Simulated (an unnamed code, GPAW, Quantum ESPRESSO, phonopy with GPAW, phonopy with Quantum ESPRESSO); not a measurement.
# Na3SI (Pm-3m): frozen phonons in the unit cell, part 2 of 3

Is this structure of Na3SI (Pm-3m) stable at the zone centre, and do the programs agree?

unnamed code; DFT LDA, scalar-relativistic, plane waves, PAW (first level; the others are named where they enter).

So far. Step 4 (Relaxing the cell and atoms): Little changed from the start: no atom moved by 0.005 Å and no cell edge by 0.1 %. Step 5 (Tight relaxation): The pressure is down to 1.8e-4 GPa, small enough for phonons.

The structure was built from a prototype and need not be the compound's stable phase.

## (6) Reference phonons by linear response

Linear response needs no supercell and no finite shift, so it serves as the reference. The response to a field is asked too, for the Born charges and infrared strengths.

Contents of input.yaml:

```yaml
crystal:
  lattice:
    - [5.1541057763, 0.0, 0.0]
    - [0.0, 5.1541057763, 0.0]
    - [0.0, 0.0, 5.1541057763]
  atoms:
    - { symbol: I, position: [0.0, 0.0, 0.0] }
    - { symbol: S, position: [0.5, 0.5, 0.5] }
    - { symbol: Na, position: [0.5, 0.5, 0.0] }
    - { symbol: Na, position: [0.5, 0.0, 0.5] }
    - { symbol: Na, position: [0.0, 0.5, 0.5] }
kpoints:
  mp_grid: { grid: [6, 6, 6] }
hamiltonian:
  xc: lda
scf:
  occupations: { method: fixed }
output:
  eigenvalues: true
phonons:
  method: dfpt
  dielectric: true
  rigid_motions: translations
```

Command:

```console
> dft run input.yaml --threads 2 --pin off --max-ram 5120MiB --backend cpu --events-out ev --progress --plain --runs-dir out
```

Numbers of over 12 decimals in the logs are rounded to 6 here.

The log of the run:

```text
[...]
Crystal: 5 atoms, lattice volume = 136.918 Å³
Basis set: ecut = 420 eV, 2721 PW (Γ), exchange–correlation on 72×72×72 points (8 copies of the dense FFT grid, shifted against one another)
Bands: 30, of which v1, the nominal top of the filled ones, is band 25 counted from 1 (24 counted from 0)
Symmetry: 48 space group operations
k-points: 80 of 216 (irreducible under 2 space group operations, time reversal used)
[...]
SCF iter   1: F=—  HF=-12630.807711 eV  |F-HF|=—  |Δ(HF+E_count)|=         —  Δρ=6.22e-3  dr2=3.32e-2  ethr=1.77e-3  ⟨swp⟩=5.2  Hψ=9244  notcnv=0  defer=226
[...]
SCF iter   9: F=-12630.788084 eV  HF=-12630.788084 eV  |F-HF|=5.46e-12  |Δ(HF+E_count)|=  2.40e-10  Δρ=1.14e-7  dr2=1.96e-11  ethr=1.00e-12  ⟨swp⟩=12.5  Hψ=15944  notcnv=0
SCF 1 converged in 9 iterations: F = -12630.788084 eV  dr2 = 1.96e-11
[...]
DFPT response loops at Γ: preconditioner auto → Resta (q_TF=auto, 2.307 Å⁻¹)  ε∞=5.0 (no band partly filled); β = 1.00, the filter's whole step (`scf.mixing.beta` (0.50) is not read by the response loops at its default; to damp them type it under 1.00, their step now; it binds the ground state too); Broyden in place of MSR1
── the response to a field inside a basis, on 6×6×6 k-points: an SCF that follows is theirs, and a resumed run solves both again ──
Bands: 26, of which v1, the nominal top of the filled ones, is band 25 counted from 1 (24 counted from 0)
k-points: 10 of 216
[...]
Eigensolver: Dense (10 Hₖ)
SCF iter   1: F=—  HF=-12630.779201 eV  |F-HF|=—  |Δ(HF+E_count)|=         —  Δρ=6.44e-5  dr2=9.84e-7  ethr=1.00e-1
[...]
SCF iter   3: F=-12630.779201 eV  HF=-12630.779201 eV  |F-HF|=9.09e-11  |Δ(HF+E_count)|=   2.53e-7  Δρ=2.14e-6  dr2=5.05e-9  ethr=6.00e-10
SCF 1 converged in 3 iterations: F = -12630.779201 eV  dr2 = 5.05e-9
[...]
SCF converged after 9 iterations
Free energy (F): -12630.788084 eV
[...]
Internal energy: -12630.788084 eV  (E = F + TS)
E sigma→0 (E₀):  -12630.788084 eV
Fermi energy:    2.556539 eV
[...]
--- Band table (eV; the first three rows and the last of 80) ---
  k-point 0: bands = [... 21 lower, 1.1031, 2.5565, 2.5565, 2.5565, 5.0029, 6.8560, 6.8560, 9.9094, ... 1 higher]
  k-point 1: bands = [... 21 lower, 1.1617, 2.2232, 2.4805, 2.4805, 5.5215, 6.9954, 7.2592, 9.7283, ... 1 higher]
  k-point 2: bands = [... 21 lower, 1.3056, 1.7276, 2.3009, 2.3009, 6.5116, 7.3716, 8.0326, 9.6017, ... 1 higher]
  k-point 79: bands = [... 21 lower, 0.8329, 1.6002, 1.6002, 1.6002, 8.5356, 8.5356, 8.5356, 9.1283, ... 1 higher]
--- Phonons (Γ-DFPT): 4 representative perturbations + reference, on 80 of 216 k-points (Σ response iterations 12) ---
  k mesh reduced under 2 symmetry operations, with k and −k counted as one. Each operation leaves every solved perturbation unchanged. A smaller set is not considered because the run solves the response to a homogeneous field
  ASR residual: 1.223e-4 → 0.000e0 eV/Å²; symmetrization residual: 1.597e-5 eV/Å²
  ASR residual per site (eV/Å²): 1.22e-4 8.45e-5 5.29e-5 5.29e-5 5.29e-5
  Γ frequencies (cm⁻¹): 0.00 0.00 0.00 12.76 12.76 12.76 28.62 28.62 28.62 106.78 106.78 106.78 343.70 343.70 343.70
  ε∞ (high-frequency dielectric tensor):
        3.633255    -0.000000     0.000000
       -0.000000     3.633255     0.000000
        0.000000     0.000000     3.633255
  ε⁰ (static dielectric tensor: ions relaxed, cell fixed):
      208.424223    -0.000000    -0.000000
       -0.000000   208.424223     0.000000
       -0.000000     0.000000   208.424223
  ε⁰ − ε∞ (ionic part):
      204.790968    -0.000000    -0.000000
       -0.000000   204.790968     0.000000
       -0.000000     0.000000   204.790968
  softest optical mode at Γ: 12.76 cm⁻¹; the repairs (sum rule, projections) moved no ω² at Γ by more than (1.88 cm⁻¹)²
  Born effective charges Z* (e; rows j = field, columns β = displacement):
    site 0:
        -1.37091   -0.00000    0.00000
        -0.00000   -1.37091    0.00000
         0.00000    0.00000   -1.37091
    site 1:
        -1.85638   -0.00000    0.00000
        -0.00000   -1.85638    0.00000
         0.00000    0.00000   -1.85638
    site 2:
         1.08041    0.00000    0.00000
        -0.00000    1.08041    0.00000
         0.00000    0.00000    1.06647
    site 3:
         1.08041   -0.00000   -0.00000
        -0.00000    1.06647    0.00000
         0.00000    0.00000    1.08041
    site 4:
         1.06647    0.00000    0.00000
         0.00000    1.08041    0.00000
        -0.00000    0.00000    1.08041
  Z* charge neutrality: 8.906e-4 e pre-enforcement
  solved inside a basis spanned on kpoints, on 6×6×6 k-points, its susceptibility summed on 10×10×10: ε∞ is read to err by 8.2e-3, Z* by 1.8e-2 e (field_mesh: kpoints solves on kpoints); Z* is corrected for what the basis lacks
  optical modes at Γ without the LO–TO term, one row a degenerate level:
      ω (cm⁻¹)  modes    IR ((D/Å)²/amu)
         12.76      3             6.3647
         28.62      3             0.0000
        106.78      3             3.3460
        343.70      3             9.2065
  optical modes at Γ + LO–TO along q̂ = [1.0000, 0.0000, 0.0000]:
      ω (cm⁻¹)  modes    IR ((D/Å)²/amu)
         12.76      2             4.2432
         28.62      3             0.0000
         70.95      1             0.4643
        106.78      2             2.2306
        137.18      1             2.0381
        343.70      2             6.1376
        364.53      1             3.8032
  optical modes at Γ + LO–TO along q̂ = [0.0000, 1.0000, 0.0000]:
      ω (cm⁻¹)  modes    IR ((D/Å)²/amu)
         12.76      2             4.2432
         28.62      3             0.0000
         70.95      1             0.4643
        106.78      2             2.2306
        137.18      1             2.0381
        343.70      2             6.1376
        364.53      1             3.8032
  optical modes at Γ + LO–TO along q̂ = [0.0000, 0.0000, 1.0000]:
      ω (cm⁻¹)  modes    IR ((D/Å)²/amu)
         12.76      2             4.2432
         28.62      3             0.0000
         70.95      1             0.4643
        106.78      2             2.2306
        137.18      1             2.0381
        343.70      2             6.1376
        364.53      1             3.8032
```

Elapsed: 2 min, on 2 threads of Arm Neoverse V1, shared host; peak memory 1.4 GiB.

Numbers from this step:

```
sum-rule residual before enforcement             : 1.22e-4 eV/Å²
miss of the charge sum rule                      : 8.91e-4 e
estimated error of the dielectric tensor         : 0.008200
estimated error of the Born charges              : 0.01818 e
highest optical zone-centre mode (no LO-TO term) : 343.7 cm⁻¹
lowest optical zone-centre mode                  : 12.76 cm⁻¹
mean high-frequency dielectric constant          : 3.633
largest Born charge in size (third of the trace) : 1.856 e
mean static dielectric constant                  : 208.4
highest mode moved by the LO-TO term             : 364.5 cm⁻¹
```

No LO-TO term; unit eigenvectors of the mass-weighted matrix. Modes at Γ, with each element's share of the kinetic energy:

```
mode  frequency (cm⁻¹)  symmetry  I %  S %  Na %
   1               0.0       T1u   56   14    30
   2               0.0       T1u   56   14    30
   3               0.0       T1u   56   14    30
   4              12.8       T1u   37    2    61
   5              12.8       T1u   37    2    61
   6              12.8       T1u   37    2    61
   7              28.6       T2u    0    0   100
   8              28.6       T2u    0    0   100
   9              28.6       T2u    0    0   100
  10             106.8       T1u    7   44    49
  11             106.8       T1u    7   44    49
  12             106.8       T1u    7   44    49
  13             343.7       T1u    0   39    61
  14             343.7       T1u    0   39    61
  15             343.7       T1u    0   39    61
```

Displacements in mode 6 (12.8 cm⁻¹), the largest set to 1:
```
I1  -0.05  0.04  0.48
S2   0.02 -0.02 -0.24
Na3  0.09 -0.08 -0.32
Na4  0.09 -0.03 -1.00
Na5  0.03 -0.08 -1.00
```

Displacements in mode 7 (28.6 cm⁻¹), the largest set to 1:
```
I1   0.00  0.00  0.00
S2   0.00  0.00  0.00
Na3  0.17 -0.37  0.00
Na4 -0.17  0.00 -1.00
Na5  0.00  0.37  1.00
```

Transverse modes. Infrared lines, with heights relative to the strongest:

```csv
position (cm⁻¹),label,"IR intensity ((D/Å)²/amu), degenerate modes summed, relative"
13,T1u,69
29,T2u,0.0
107,T1u,36
344,T1u,100
```

The lowest optical mode at Γ lies at 13 cm⁻¹.

## (7) Relaxing the cell, Quantum ESPRESSO LDA

A level has its own equilibrium cell, which is sought here. Plane waves with GBRV ultrasoft potentials: the basis doesn't move with the atoms and converges with the cutoff.

This step: DFT LDA, plane waves, GBRV ultrasoft pseudopotentials (Quantum ESPRESSO 7.5).

Contents of relax.py:

```python
import os
import numpy as np
from ase.io import read, write
from ase.calculators.espresso import Espresso, EspressoProfile
from ase.constraints import FixSymmetry
from ase.optimize import BFGS
from ase.filters import FrechetCellFilter

def calculator(label):
    return Espresso(profile=EspressoProfile(command='mpirun -n 2 pw.x -nk 2', pseudo_dir=os.path.abspath('pseudo')), directory=label,
                    pseudopotentials={'I': 'I.upf', 'S': 'S.upf', 'Na': 'Na.upf'}, kpts=(6, 6, 6),
                    input_data=dict(ecutwfc=45.0, ecutrho=270.0, occupations='smearing', smearing='gaussian', degauss=0.002, conv_thr=1e-10,
                                    mixing_beta=0.7, electron_maxstep=200, tprnfor=True, tstress=True))

atoms = read('POSCAR')
atoms.set_constraint(FixSymmetry(atoms, symprec=1e-3))
atoms.calc = calculator('relax')
opt = BFGS(FrechetCellFilter(atoms), trajectory='relax.traj')
if not opt.run(fmax=0.002, steps=80):
    raise RuntimeError('relaxation not converged')
print('cell', atoms.cell.cellpar().round(4), 'volume per atom', round(atoms.get_volume() / len(atoms), 4))
```

Contents of POSCAR:

```
I  S  Na
 1.0000000000000000
     5.1541057762936928    0.0000000000000000    0.0000000000000000
    -0.0000000000000000    5.1541057762936928    0.0000000000000000
     0.0000000000000000    0.0000000000000000    5.1541057762936928
 I   S   Na 
   1   1   3
Direct
 -0.0000000000000000  0.0000000000000000 -0.0000000000000000
  0.5000000000000000  0.5000000000000000  0.5000000000000000
  0.5000000000000000  0.5000000000000000  0.0000000000000000
  0.5000000000000000  0.0000000000000000  0.5000000000000000
 -0.0000000000000000  0.5000000000000000  0.5000000000000000
```

Command:

```console
> python relax.py
```

The log of the run:

```text
[clock times left out]
Step          Energy          fmax
BFGS:    0    -5096.456083        0.011993
BFGS:    1    -5096.456102        0.011567
BFGS:    2    -5096.456250        0.000252
cell [ 5.1591  5.1591  5.1591 90.     90.     90.    ] volume per atom 27.4629
```

Little changed from the start: no atom moved by 0.005 Å and no cell edge by 0.1 %.

Worked out from the results:

* volume per atom: 27.46 Å³

Its volume is 0.3 % above that of the first level.

## (8) Forces on displaced atoms, Quantum ESPRESSO LDA (own cell)

At the zone centre all cells move alike, so single atoms of the unit cell are moved, by 0.01 Å along the few directions that symmetry leaves unlike.

Contents of forces.py:

```python
import os
import numpy as np
from ase.io import read, write
from ase.calculators.espresso import Espresso, EspressoProfile
from glob import glob

def calculator(label):
    return Espresso(profile=EspressoProfile(command='mpirun -n 2 pw.x -nk 2', pseudo_dir=os.path.abspath('pseudo')), directory=label,
                    pseudopotentials={'I': 'I.upf', 'S': 'S.upf', 'Na': 'Na.upf'}, kpts=(6, 6, 6),
                    input_data=dict(ecutwfc=45.0, ecutrho=270.0, occupations='smearing', smearing='gaussian', degauss=0.002, conv_thr=1e-10,
                                    mixing_beta=0.7, electron_maxstep=200, tprnfor=True, tstress=False))

forces = []
for name in sorted(glob('POSCAR-*')):
    atoms = read(name, format='vasp')
    atoms.calc = calculator(name.replace('POSCAR', 'disp'))
    forces.append(atoms.get_forces())
    print(name, 'energy', round(atoms.get_potential_energy(), 6), 'eV  largest force', round(float(abs(forces[-1]).max()), 5), 'eV/A', flush=True)
np.save('forces.npy', np.array(forces))
```

Contents of POSCAR:

```
I  S  Na
 1.0000000000000000
     5.1590773999999975    0.0000000000000000    0.0000000000000000
     0.0000000000000000    5.1590773999999975    0.0000000000000000
     0.0000000000000000    0.0000000000000000    5.1590773999999975
 I   S   Na 
   1   1   3
Direct
  0.0000000000000000  0.0000000000000000  0.0000000000000000
  0.5000000000000000  0.5000000000000000  0.5000000000000000
  0.5000000000000000  0.5000000000000000  0.0000000000000000
  0.5000000000000000  0.0000000000000000  0.5000000000000000
  0.0000000000000000  0.5000000000000000  0.5000000000000000
```

Contents of displace.py:

```python
import phonopy
from phonopy.interface.calculator import read_crystal_structure, write_supercells_with_displacements

cell, info = read_crystal_structure('POSCAR', interface_mode='vasp')
ph = phonopy.Phonopy(cell, supercell_matrix=[1, 1, 1], primitive_matrix='P')
ph.generate_displacements(distance=0.01)
write_supercells_with_displacements('vasp', ph.supercell, ph.supercells_with_displacements)
ph.save('phonopy_disp.yaml')
print(len(ph.supercells_with_displacements), 'displaced supercells of', len(ph.supercell), 'atoms')
```

Command:

```console
> python displace.py
> python forces.py
```

The log of the run:

```text
POSCAR-001 energy -5096.45622 eV  largest force 0.00637 eV/A
POSCAR-002 energy -5096.455939 eV  largest force 0.06121 eV/A
POSCAR-003 energy -5096.45608 eV  largest force 0.04496 eV/A
```

The largest force components lie between 0.0064 and 0.061 eV/Å.

(Continued in part 3 of 3.)

[Host names and launcher messages were left out of these logs when they were recorded.]

[Logs are printed without paths, hosts, clocks, repeated set-up lines and the standing remarks that a program may print on its own settings, such as how far it seeks lower states.]

[Hosts, paths, dates, database ids (printed as entryN), source tags and the programs' standing remarks are cut or masked in the printed files.]
